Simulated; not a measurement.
# Fe(100) / 3 layers MgO / Cr(100) under bias, part 2 of 2

How much leaks through the barrier in Fe(100) / 3 layers MgO / Cr(100)?

unnamed code; plane-wave DFT, PBE+D3(BJ), PAW files, collinear spin; relaxation of a short slab with its lowest layers held; PAW set soft_1 (the session's first sound run).

So far. Step 2 (Relaxing the junction's middle): The largest force component on a free atom ends at 0.0062 eV/Å, under the tolerance of 0.03, after 10 steps.

## 3. Current against voltage

Bulk layers are now laid under and over the relaxed middle, so that the leads repeat exactly. The density is solved on a 7×7 mesh with one point along the slab's normal, since vacuum closes the cell; the transmission takes a finer 20×20 mesh, because tunnelling weighs small parts of the zone. The current is taken at 300 K, and the energy step of 0.036 eV resolves that Fermi function; the density is filled with the wider smearing of 0.1 eV, which the coarser mesh needs. The outer part of each lead acts as a reservoir. Both signs of the bias are run because the two electrodes differ.

This step: plane-wave DFT, PBE, PAW files, collinear spin; density and current solved under bias between two reservoirs (Landauer), middle relaxed in a short slab, bulk layers laid on; PAW set soft_1.

System of this step: Fe(100) / 3 layers MgO / Cr(100). The cell holds 37 atoms: 16 Fe, 3 O, 3 Mg and 15 Cr. Cell: a = 2.866 Å, b = 2.866 Å, c = 64.140 Å, α = 90.0°, β = 90.0°, γ = 90.0°. It derives from MgO and Cr and Fe. Regions: left lead, 16 atoms (16 Fe); barrier, 6 atoms (3 O and 3 Mg); right lead, 15 atoms (15 Cr). Vacuum lies along c.

File input.yaml:

```yaml
crystal:
  lattice:
    - [2.8665, 0.0, 0.0]
    - [0.0, 2.8665, 0.0]
    - [0.0, 0.0, 64.1402486469]
  atoms:
    - { symbol: Fe, position: [0.5, 0.5, 0.1091358413], spin: 3.0 }
    - { symbol: Fe, position: [0.0, 0.0, 0.1314814049], spin: 3.0 }
    - { symbol: Fe, position: [0.5, 0.5, 0.1538269684], spin: 3.0 }
    - { symbol: Fe, position: [0.0, 0.0, 0.1761725319], spin: 3.0 }
    - { symbol: Fe, position: [0.5, 0.5, 0.1985180954], spin: 3.0 }
    - { symbol: Fe, position: [0.0, 0.0, 0.2208636589], spin: 3.0 }
    - { symbol: Fe, position: [0.5, 0.5, 0.2432092224], spin: 3.0 }
    - { symbol: Fe, position: [0.0, 0.0, 0.2655547859], spin: 3.0 }
    - { symbol: Fe, position: [0.5, 0.5, 0.2879003495], spin: 3.0 }
    - { symbol: Fe, position: [0.0, 0.0, 0.310245913], spin: 3.0 }
    - { symbol: Fe, position: [0.5, 0.5, 0.3325914765], spin: 3.0 }
    - { symbol: Fe, position: [0.0, 0.0, 0.35493704], spin: 3.0 }
    - { symbol: Fe, position: [0.5, 0.5, 0.3772826035], spin: 3.0 }
    - { symbol: Fe, position: [0.0, 0.0, 0.399628167], spin: 3.0 }
    - { symbol: Fe, position: [0.5, 0.5, 0.4229591862], spin: 3.0 }
    - { symbol: Fe, position: [0.0, 0.0, 0.4430060472], spin: 3.0 }
    - { symbol: O, position: [0.0, 0.0, 0.4766899499] }
    - { symbol: Mg, position: [0.5, 0.5, 0.4746498471] }
    - { symbol: O, position: [0.5, 0.5, 0.5101556125] }
    - { symbol: Mg, position: [0.0, 0.0, 0.5093224838] }
    - { symbol: O, position: [0.0, 0.0, 0.5433928602] }
    - { symbol: Mg, position: [0.5, 0.5, 0.543519626] }
    - { symbol: Cr, position: [0.0, 0.0, 0.5757514651] }
    - { symbol: Cr, position: [0.5, 0.5, 0.5950496871] }
    - { symbol: Cr, position: [0.0, 0.0, 0.6178046464] }
    - { symbol: Cr, position: [0.5, 0.5, 0.6405596058] }
    - { symbol: Cr, position: [0.0, 0.0, 0.6633145652] }
    - { symbol: Cr, position: [0.5, 0.5, 0.6860695245] }
    - { symbol: Cr, position: [0.0, 0.0, 0.7088244839] }
    - { symbol: Cr, position: [0.5, 0.5, 0.7315794432] }
    - { symbol: Cr, position: [0.0, 0.0, 0.7543344026] }
    - { symbol: Cr, position: [0.5, 0.5, 0.7770893619] }
    - { symbol: Cr, position: [0.0, 0.0, 0.7998443213] }
    - { symbol: Cr, position: [0.5, 0.5, 0.8225992806] }
    - { symbol: Cr, position: [0.0, 0.0, 0.84535424] }
    - { symbol: Cr, position: [0.5, 0.5, 0.8681091993] }
    - { symbol: Cr, position: [0.0, 0.0, 0.8908641587] }
magnetization:
  spin_polarized: true
kpoints:
  mp_grid: { grid: [7, 7, 1] }
hamiltonian:
  xc: pbe
  pseudopotentials: { kind: paw, paw: { folder: soft_1 } }
scf:
  occupations: { method: fermi_dirac, width: 0.1 }
  max_iter: 80
output:
  current_voltage:
    leads: [[5, 7], [30, 32]]
    bias: [0.5, -0.5, 1.0, -1.0]
    kmesh: [20, 20]
    de: 0.036
    electrode_ends: [15, 22]
  write_potential: true
  write_density: true
  volumetric_format: npy
  elf: true
```

The run is started by

```console
> dft run input.yaml --threads 4 --pin off --max-ram 15360MiB --backend cpu --events-out ev --progress --plain --runs-dir out
```

Numbers of over 12 decimals in the logs are rounded to 6 here.

The program printed:

```text
[...]
Crystal: 37 atoms, lattice volume = 527.029 Å³
Basis set: ecut = 420 eV, 10291 PW (Γ)
Bands: 338, of which v1, the nominal top of the filled ones, is band 257 counted from 1 (256 counted from 0)
Symmetry: 8 space group operations
[...]
k-points: 10 of 49
[...]
Starting moments: Σ|m| = 48 μB on 16 of 37 sites
[...]
SCF iter   1: F=—  HF=-129860.970226 eV  |F-HF|=—  |Δ(HF+E_count)|=         —  Δρ=8.91e-2 (↑8.91e-2 ↓8.27e-2)  dr2=4.92e2  dr2_m=4.65e0  M=38.094 μB ∫|m|=38.970 μB  β_m=0.30  ethr=3.10e-3  ⟨swp⟩=6.7  Hψ=25007  notcnv=0  defer=45
[...]
SCF iter  22: F=-129831.123812 eV  HF=-129831.123812 eV  |F-HF|=4.23e-8  |Δ(HF+E_count)|=   1.65e-8  Δρ=1.47e-6 (↑1.47e-6 ↓8.19e-7)  dr2=4.03e-8  dr2_m=1.23e-9  M=34.049 μB ∫|m|=60.731 μB  ethr=6.83e-12  ⟨swp⟩=10.5  Hψ=29985  notcnv=0
SCF 1 converged in 22 iterations: F = -129831.123812 eV  dr2 = 4.03e-8
[...]
bias +0 V, iteration  1: dr2 2.02e-1 eV, mean Fermi level 13.2051 eV
bias +0 V, iteration  2: dr2 8.79e-2 eV, mean Fermi level 13.2076 eV
bias +0 V, iteration  3: dr2 6.19e-3 eV, mean Fermi level 13.2052 eV
bias +0 V, iteration  4: dr2 3.34e-3 eV, mean Fermi level 13.2098 eV
bias +0 V, iteration  5: dr2 2.10e-3 eV, mean Fermi level 13.2079 eV
bias +0 V, iteration  6: dr2 4.90e-3 eV, mean Fermi level 13.2066 eV
bias +0 V, iteration  7: dr2 7.64e-4 eV, mean Fermi level 13.2087 eV
bias +0 V, iteration  8: dr2 5.89e-4 eV, mean Fermi level 13.2083 eV
bias +0 V, iteration  9: dr2 2.53e-4 eV, mean Fermi level 13.2084 eV
bias +0 V, iteration 10: dr2 5.55e-4 eV, mean Fermi level 13.2082 eV
bias +0 V, iteration 11: dr2 3.45e-4 eV, mean Fermi level 13.2076 eV
bias +0 V, iteration 12: dr2 6.45e-4 eV, mean Fermi level 13.2089 eV
bias +0 V, iteration 13: dr2 2.11e-4 eV, mean Fermi level 13.2082 eV
bias +0 V, iteration 14: dr2 3.63e-5 eV, mean Fermi level 13.2080 eV
bias +0 V, iteration 15: dr2 2.05e-5 eV, mean Fermi level 13.2082 eV
bias +0 V, iteration 16: dr2 2.94e-5 eV, mean Fermi level 13.2082 eV
bias +0 V, iteration 17: dr2 2.39e-5 eV, mean Fermi level 13.2083 eV
bias +0 V, iteration 18: dr2 3.25e-5 eV, mean Fermi level 13.2081 eV
bias +0 V, iteration 19: dr2 9.34e-6 eV, mean Fermi level 13.2081 eV
bias +0 V, iteration 20: dr2 5.43e-6 eV, mean Fermi level 13.2081 eV
bias +0 V, iteration 21: dr2 2.91e-6 eV, mean Fermi level 13.2082 eV
bias +0 V, iteration 22: dr2 6.65e-7 eV, mean Fermi level 13.2082 eV
bias +0 V, iteration 23: dr2 3.81e-7 eV, mean Fermi level 13.2082 eV
bias +0 V, iteration 24: dr2 6.82e-7 eV, mean Fermi level 13.2082 eV
bias +0 V, iteration 25: dr2 4.83e-7 eV, mean Fermi level 13.2082 eV
bias +0 V, iteration 26: dr2 1.39e-7 eV, mean Fermi level 13.2081 eV
bias +0 V, iteration 27: dr2 1.20e-7 eV, mean Fermi level 13.2082 eV
bias +0 V, iteration 28: dr2 5.39e-8 eV, mean Fermi level 13.2082 eV
bias +0.5 V, iteration  1: dr2 6.80e2 eV, mean Fermi level 13.1326 eV
bias +0.5 V, iteration  2: dr2 8.12e1 eV, mean Fermi level 13.1600 eV
bias +0.5 V, iteration  3: dr2 3.04e0 eV, mean Fermi level 13.1874 eV
bias +0.5 V, iteration  4: dr2 9.92e-1 eV, mean Fermi level 13.2033 eV
bias +0.5 V, iteration  5: dr2 4.87e-1 eV, mean Fermi level 13.2087 eV
bias +0.5 V, iteration  6: dr2 3.60e-2 eV, mean Fermi level 13.2025 eV
bias +0.5 V, iteration  7: dr2 1.09e-2 eV, mean Fermi level 13.2025 eV
bias +0.5 V, iteration  8: dr2 1.76e-2 eV, mean Fermi level 13.2032 eV
bias +0.5 V, iteration  9: dr2 2.71e-3 eV, mean Fermi level 13.2017 eV
bias +0.5 V, iteration 10: dr2 9.39e-4 eV, mean Fermi level 13.2032 eV
bias +0.5 V, iteration 11: dr2 1.21e-3 eV, mean Fermi level 13.2021 eV
bias +0.5 V, iteration 12: dr2 4.36e-4 eV, mean Fermi level 13.2023 eV
[...]
bias -1 V, iteration  9: dr2 7.23e-5 eV, mean Fermi level 13.2188 eV
bias -1 V, iteration 10: dr2 7.71e-5 eV, mean Fermi level 13.2188 eV
bias -1 V, iteration 11: dr2 1.68e-5 eV, mean Fermi level 13.2188 eV
bias -1 V, iteration 12: dr2 1.28e-5 eV, mean Fermi level 13.2188 eV
bias -1 V, iteration 13: dr2 1.22e-6 eV, mean Fermi level 13.2188 eV
bias -1 V, iteration 14: dr2 2.49e-6 eV, mean Fermi level 13.2188 eV
bias -1 V, iteration 15: dr2 3.23e-6 eV, mean Fermi level 13.2188 eV
bias -1 V, iteration 16: dr2 1.99e-6 eV, mean Fermi level 13.2188 eV
bias -1 V, iteration 17: dr2 3.14e-7 eV, mean Fermi level 13.2188 eV
bias -1 V, iteration 18: dr2 5.24e-7 eV, mean Fermi level 13.2188 eV
bias -1 V, iteration 19: dr2 8.02e-7 eV, mean Fermi level 13.2188 eV
bias -1 V, iteration 20: dr2 7.00e-8 eV, mean Fermi level 13.2188 eV
transmission: 502 of 5016 steps passed
transmission: 1004 of 5016 steps passed
[...]
transmission: 5280 of 5280 steps passed
[...]
SCF converged after 22 iterations
Magnetization: 34.0487 μB (274.0244 up, 239.9756 down)
Absolute magnetization: 60.7332 μB (∫|ρ↑−ρ↓|, with the PAW one-centre terms)
[...]
Per-site moments (μB) at R_I (Å): [(2.983530, 1.024016), (2.415282, 1.024016), (2.413708, 1.024016), (2.291820, 1.024016), (2.298439, 1.024016), (2.273987, 1.024016), (2.281542, 1.024016), (2.267497, 1.024016), (2.277923, 1.024016), (2.270034, 1.024016), (2.287131, 1.024016), (2.286471, 1.024016), (2.310037, 1.024016), (2.462003, 1.024016), (2.363767, 0.990148), (2.582398, 0.891204), (0.032015, 0.837846), (-0.0044565 [...]
Free energy (F): -129831.123812 eV
[...]
Internal energy: -129830.285298 eV  (E = F + TS)
E sigma→0 (E₀):  -129830.704555 eV
Entropy (-TS):   -0.838514 eV (-22.663 meV/atom)
Fermi energy:    13.202174 eV
[...]
--- Band table (eV; the first three rows and the last of 20) ---
  k-point 0 ↑: bands = [... 253 lower, 12.4037, 12.4141, 12.4357, 12.4366, 12.4653, 12.4653, 12.4654, 12.4922, ... 77 higher]
  k-point 1 ↑: bands = [... 253 lower, 12.2719, 12.3361, 12.3602, 12.3707, 12.3717, 12.4969, 12.5044, 12.5546, ... 77 higher]
  k-point 2 ↑: bands = [... 253 lower, 12.2050, 12.2367, 12.2599, 12.2689, 12.3267, 12.3282, 12.3554, 12.3756, ... 77 higher]
  k-point 9 ↓: bands = [... 253 lower, 14.4295, 14.4518, 14.5099, 14.5101, 14.5909, 14.6230, 14.6399, 14.6551, ... 77 higher]
--- Current–voltage curve ---
  leads      : [5, 7] from 7.00 to 25.63 and [30, 32] from 38.17 to 57.14 Å, reservoirs outside 18.86 and 45.07
  electrodes : end at 28.41 and 36.93 Å
  density    : 365 bands, filled at a thermal energy of 1.000e-1 eV; current at 300 K
  bias (V)   current (A)   every other point   every other energy   edges, levels   drop (V)   electrons moved   misfit (meV)   iterations
        +0      0.0000e0            0.0000e0             0.0000e0        0.0000e0     +0.000            0.00e0           52.1   28
      +0.5     1.1820e-8           1.0360e-8            1.1771e-8      2.6191e-10     +0.497           4.92e-3           51.5   25
      -0.5    -1.1518e-8          -1.3618e-8           -1.1544e-8      4.5855e-10     -0.500          -4.89e-3           51.6   16
        +1     4.3477e-8           4.1890e-8            4.2873e-8       7.0606e-9     +0.994           9.84e-3           51.0   15
        -1    -4.2839e-8          -4.7474e-8           -4.3597e-8       4.9017e-9     -0.999          -9.71e-3           50.9   20
  At 0 V the conductance is 2.0505e-8 S, 2.4955e11 S/m².
```

Wall time 2.1 h (4 threads of Arm Neoverse V1, shared host); peak memory 6.9 GiB; 7.9 h of CPU time.

This step gave:

```yaml
free_energy: -129831.1238 eV
energy_at_zero_smearing: -129830.7046 eV
fermi_energy: 13.20 eV
magnetization: 34.05 μB
absolute_magnetization: 60.73 μB
conductance_at_0_v: 2.50e11 S/m²
conductance_at_0_v_per_cell: 2.65e-4 G₀
current_at_0p5_v: 1.18e-8 A
voltage_drop_at_0p5_v: 0.4972 V
current_at_minus_0p5_v: -1.15e-8 A
voltage_drop_at_minus_0p5_v: -0.4999 V
current_at_1_v: 4.35e-8 A
voltage_drop_at_1_v: 0.9945 V
current_at_minus_1_v: -4.28e-8 A
voltage_drop_at_minus_1_v: -0.9991 V
cell_area: 8.217 Å²
```

Cell area 8.217 Å². Table of current through one cell by bias:

| bias (V) | I (nA) | current ampere up (nA) | current_ampere down (nA) |
| --- | --- | --- | --- |
| -1.000 | -42.8 | -23.4 | -19.5 |
| -0.500 | -11.5 | -8.49 | -3.02 |
| 0.000 | 0 | 0 | 0 |
| 0.500 | 11.8 | 7.24 | 4.58 |
| 1.000 | 43.5 | 36.0 | 7.46 |

Curves for up to five of the biases; the window between the two Fermi levels is ±V/2. Transmission per spin, zone mean, spin up against energy, zero at the mean Fermi level; read off at these points:

| energy (eV) | 0 V | 0.5 V | -0.5 V | 1 V | -1 V |
| --- | --- | --- | --- | --- | --- |
| -0.792 | - | - | - | 6.4e-4 | 5.1e-4 |
| -0.720 | - | - | - | 6.3e-4 | 6.6e-4 |
| -0.648 | - | - | - | 4.1e-4 | 8.8e-4 |
| -0.540 | - | 4.7e-4 | 5.7e-4 | 5.6e-4 | 8.4e-4 |
| -0.468 | - | 3.5e-4 | 4.0e-4 | 0.00189 | 7.7e-4 |
| -0.396 | - | 4.7e-4 | 3.7e-4 | 4.1e-4 | 5.6e-4 |
| -0.324 | - | 3.8e-4 | 4.9e-4 | 4.9e-4 | 0.00106 |
| -0.252 | 5.9e-4 | 2.1e-4 | 4.3e-4 | 5.6e-4 | 3.8e-4 |
| -0.144 | 3.6e-4 | 5.0e-4 | 4.3e-4 | 5.1e-4 | 3.6e-4 |
| -0.072 | 2.0e-4 | 3.8e-4 | 5.5e-4 | 4.8e-4 | 5.1e-4 |
| 0.000 | 1.5e-4 | 3.3e-4 | 7.3e-4 | 5.2e-4 | 4.7e-4 |
| 0.036 | 5.8e-4 | 2.3e-4 | 5.4e-4 | 6.3e-4 | 4.5e-4 |
| 0.072 | 4.8e-4 | 3.3e-4 | 4.1e-4 | 0.00112 | 5.5e-4 |
| 0.144 | 3.3e-4 | 2.1e-4 | 3.1e-4 | 0.00117 | 5.4e-4 |
| 0.180 | 6.2e-4 | 2.3e-4 | 2.9e-4 | 0.00100 | 4.9e-4 |
| 0.252 | 2.9e-4 | 3.5e-4 | 3.1e-4 | 0.00139 | 7.0e-4 |
| 0.324 | - | 5.6e-4 | 6.1e-4 | 0.00107 | 5.2e-4 |
| 0.396 | - | 7.6e-4 | 5.2e-4 | 0.00149 | 3.7e-4 |
| 0.468 | - | 8.5e-4 | 5.8e-4 | 0.00130 | 2.8e-4 |
| 0.540 | - | 0.00118 | 3.4e-4 | 0.00115 | 8.2e-4 |
| 0.648 | - | - | - | 0.00133 | 3.3e-4 |
| 0.720 | - | - | - | 0.00194 | 2.4e-4 |
| 0.792 | - | - | - | 0.00416 | 1.7e-4 |

Curves for up to five of the biases; the window between the two Fermi levels is ±V/2. Table of transmission per spin, zone mean, spin down by energy, zero at the mean Fermi level; read off at these points:

| energy (eV) | 0 V | 0.5 V | -0.5 V | 1 V | -1 V |
| --- | --- | --- | --- | --- | --- |
| -0.792 | - | - | - | 2.1e-4 | 3.9e-4 |
| -0.684 | - | - | - | 2.0e-4 | 7.0e-4 |
| -0.576 | - | - | - | 1.4e-4 | 7.8e-4 |
| -0.468 | - | 6.1e-4 | 0.00161 | 3.9e-4 | 0.00503 |
| -0.324 | - | 4.1e-4 | 3.1e-4 | 3.5e-4 | 1.1e-4 |
| -0.216 | 3.6e-4 | 4.2e-4 | 6.7e-4 | 2.4e-4 | 4.9e-5 |
| -0.108 | 2.9e-4 | 2.7e-4 | 1.1e-4 | 1.9e-4 | 3.6e-5 |
| 0.000 | 2.6e-4 | 2.0e-4 | 8.1e-5 | 1.4e-4 | 3.0e-5 |
| 0.108 | 2.4e-4 | 1.5e-4 | 4.0e-5 | 1.2e-4 | 4.5e-5 |
| 0.216 | 7.1e-5 | 1.4e-4 | 1.6e-5 | 1.1e-4 | 6.6e-5 |
| 0.324 | - | 1.5e-4 | 1.7e-5 | 8.9e-5 | 5.5e-5 |
| 0.468 | - | 3.4e-5 | 2.8e-5 | 2.4e-4 | 5.7e-5 |
| 0.576 | - | - | - | 1.5e-4 | 7.6e-5 |
| 0.684 | - | - | - | 7.3e-5 | 8.2e-5 |
| 0.792 | - | - | - | 3.1e-4 | 8.7e-5 |

The open channels of the leads at 0 V, zone mean by energy, zero at the Fermi level:

| energy (eV) | channels left up | channels_left down | channels right up | channels_right down |
| --- | --- | --- | --- | --- |
| -0.288 | 2.23 | 1.24 | 1.19 | 1.25 |
| -0.252 | 2.19 | 1.11 | 1.05 | 1.05 |
| -0.216 | 2.23 | 1.04 | 0.81 | 0.81 |
| -0.180 | 2.21 | 1.01 | 0.69 | 0.66 |
| -0.144 | 2.08 | 0.985 | 0.6 | 0.58 |
| -0.108 | 2.08 | 0.985 | 0.59 | 0.58 |
| -0.072 | 2.08 | 0.965 | 0.54 | 0.56 |
| -0.036 | 2.10 | 0.955 | 0.53 | 0.54 |
| 0.000 | 1.97 | 0.925 | 0.5 | 0.5 |
| 0.036 | 1.82 | 0.825 | 0.52 | 0.5 |
| 0.072 | 1.76 | 0.81 | 0.58 | 0.56 |
| 0.108 | 1.58 | 0.835 | 0.58 | 0.58 |
| 0.144 | 1.44 | 0.815 | 0.635 | 0.595 |
| 0.180 | 1.33 | 0.855 | 0.6 | 0.59 |
| 0.216 | 1.18 | 0.885 | 0.6 | 0.6 |
| 0.252 | 1.12 | 0.935 | 0.613 | 0.588 |
| 0.288 | 1.09 | 0.885 | 0.608 | 0.618 |

Table of Hartree potential energy less that at 0 V, planar mean by z:

| z (Å) | 0.5 V (eV) | -0.5 V (eV) | 1 V (eV) | -1 V (eV) |
| --- | --- | --- | --- | --- |
| 0.0 | -0.00876 | 0.00794 | -0.0160 | 0.0177 |
| 2.5 | 0.112 | -0.113 | 0.225 | -0.224 |
| 5.0 | 0.225 | -0.225 | 0.449 | -0.449 |
| 7.5 | 0.245 | -0.245 | 0.489 | -0.490 |
| 10.0 | 0.245 | -0.245 | 0.489 | -0.489 |
| 12.5 | 0.245 | -0.245 | 0.489 | -0.489 |
| 15.0 | 0.244 | -0.244 | 0.488 | -0.489 |
| 17.5 | 0.243 | -0.245 | 0.487 | -0.489 |
| 20.0 | 0.244 | -0.245 | 0.488 | -0.489 |
| 22.5 | 0.245 | -0.245 | 0.489 | -0.489 |
| 25.0 | 0.244 | -0.244 | 0.488 | -0.489 |
| 27.5 | 0.246 | -0.246 | 0.492 | -0.491 |
| 30.0 | 0.187 | -0.187 | 0.375 | -0.373 |
| 32.5 | 0.0118 | -0.0123 | 0.0234 | -0.0264 |
| 35.0 | -0.172 | 0.171 | -0.345 | 0.339 |
| 37.5 | -0.252 | 0.251 | -0.504 | 0.501 |
| 40.0 | -0.254 | 0.254 | -0.509 | 0.507 |
| 42.5 | -0.255 | 0.255 | -0.509 | 0.509 |
| 45.0 | -0.253 | 0.255 | -0.505 | 0.510 |
| 47.5 | -0.252 | 0.255 | -0.505 | 0.509 |
| 50.0 | -0.255 | 0.255 | -0.510 | 0.510 |
| 52.5 | -0.255 | 0.255 | -0.511 | 0.511 |
| 55.0 | -0.256 | 0.256 | -0.513 | 0.511 |
| 57.5 | -0.256 | 0.257 | -0.513 | 0.513 |
| 60.0 | -0.206 | 0.206 | -0.410 | 0.412 |
| 62.5 | -0.0883 | 0.0874 | -0.174 | 0.176 |

Spin density in the ca plane at fractional y = 0.000, with atoms of Fe and O and Mg and Cr within 0.2 Å of it.

Ten even steps from '0' (-2.4 e/Å³) to '9' (4.7 e/Å³), each cell a mean:
```
67533334675333348743333333333333333333210233
44333333443333334433333333333333333333322233
33333333333333333333333333333333333333333333
33333333333333333333333333333333333333333333
33333333333333333333333333333333333333333333
33333333333333333333333333333333333333333333
45433333554333345543333333333333333333321233
79633334895333359843333333333333333333310133
```
Columns run along c (16.0 Å, from fractional 0.35 to 0.60 of the cell), rows up along a (2.9 Å). Atoms in or near the plane, at fractional coordinates: Fe at (0.35, 0.00), Fe at (0.40, 0.00), Fe at (0.44, 0.00), O at (0.48, 0.00), Mg at (0.51, 0.00), O at (0.54, 0.00), Cr at (0.58, 0.00).

Electrostatic potential energy in the ca plane at fractional y = 0.000, with atoms of Fe and O and Mg and Cr within 0.2 Å of it. With pseudopotentials it is smooth inside the atoms' cores, unlike the true potential.

Ten even steps from '0' (-46 eV) to '9' (15 eV), each cell a mean:
```
00169984001799720037952369710059842378545469
43589997435899863369986799864589986799754589
88999999889999998899999999988899999999988899
99999999999999999999999999999999999999999999
99999999999999999999999999999999999999999999
65799998657999976689998999976789998999866799
21379995213799831148974489731279964588544479
00159983001699610027841268600058831278455459
```
Columns run along c (16.0 Å, from fractional 0.35 to 0.60 of the cell; values clipped at the 3rd and 97th percentile), rows up along a (2.9 Å). Atoms in or near the plane, at fractional coordinates: Fe at (0.35, 0.00), Fe at (0.40, 0.00), Fe at (0.44, 0.00), O at (0.48, 0.00), Mg at (0.51, 0.00), O at (0.54, 0.00), Cr at (0.58, 0.00).

ELF in the ca plane at fractional y = 0.000, with atoms of Fe and O and Mg and Cr within 0.2 Å of it. It is the smooth field of the valence electrons, not physical close to the nuclei.

Ten even steps from '0' (0.04) to '9' (0.89), each cell a mean:
```
37741487786022211786782278722315884133158841
23320378884001100589861134324422432244223322
21111135541000000245531111235532112454421124
43321001100000000001101234454444334544543345
32221123320000000023211222344443223444432234
12211268862000000378751122224531222354322223
25531488885023201788882256523424663144146631
49951484586021221884682389822315994133159951
```
Columns run along c (16.0 Å, from fractional 0.43 to 0.68 of the cell), rows up along a (2.9 Å). Atoms in or near the plane, at fractional coordinates: Fe at (0.44, 0.00), O at (0.48, 0.00), Mg at (0.51, 0.00), O at (0.54, 0.00), Cr at (0.58, 0.00), Cr at (0.62, 0.00), Cr at (0.66, 0.00).

The biased cycles converged, and the potential of a lead differs from one period to the next by at most 52 meV, more than the few hundredths of an eV wanted.

By hand: at 1 V the transmission averages 5.3e-4 per spin between −V/2 and V/2, so I ≈ G0 T V = 7.748×10⁻⁵ S × 5.3e-4 × 1 V = 4.1e-8 A, against 4.3e-8 A from the program's sum.

## 4. Differences of the sweep

This step: plane-wave DFT, PBE, PAW files, collinear spin; density and current solved under bias between two reservoirs (Landauer), differences of the sweep; PAW set soft_1.

The dI/dV by differences by bias:

| bias (V) | dI/dV by differences (G0 a cell) |
| --- | --- |
| -0.750 | 8.1e-4 |
| -0.250 | 3.0e-4 |
| 0.250 | 3.1e-4 |
| 0.750 | 8.2e-4 |

Rectification, by row:

| \|V\| (V) | I(+V) / \|I(-V)\| |
| --- | --- |
| 0.5 | 1.026 |
| 1 | 1.015 |

## 5. Summary of results

```json
{"conductance at 0 V": "2.5e11 S/m²", "current density at -1 V": "-5.21e11 A/m²", "current density at -0.5 V": "-1.40e11 A/m²", "current density at 0.5 V": "1.44e11 A/m²", "current density at 1 V": "5.29e11 A/m²", "voltage drop at 1 V": "0.994 V"}
```

What this shows: The junction passes 5.3e11 A/m² at 1 V and has a conductance of 2.5e11 S/m² at 0 V. With 2.6e-4 G0 per surface cell the junction is in the tunnelling regime. 99.4 % of the bias falls between the cuts in the two leads at 1 V, the rest at the reservoirs. From 0.5 to 1 V in size, I/V changes by a factor of 1.8 on the positive branch (superlinear) and 1.9 on the negative one (superlinear). At ±1 V the two directions differ by 1.5 % (13 % on the half mesh), too little to show a rectification. The leads' potential fails to repeat by up to 52 meV, more than the few hundredths of an eV wanted. On every other k-point the current differs by up to 18 % (at -0.5 V), so the mesh isn't converged. A semilocal functional makes the barrier's gap too small, which is expected to leave the current too high. One magnetic start was tried, and the two spins conduct in parallel without mixing. The MgO is strained by -3.8 % in plane. Cr(100) is compressed by 0.60 % in plane to fit Fe(100), at its own atomic volume.

[Logs are printed without paths, hosts, clocks, repeated set-up lines and the standing remarks that a program may print on its own settings, such as how far it seeks lower states.]

[Hosts, paths, dates, database ids (printed as entryN), source tags and the programs' standing remarks are cut or masked in the printed files.]
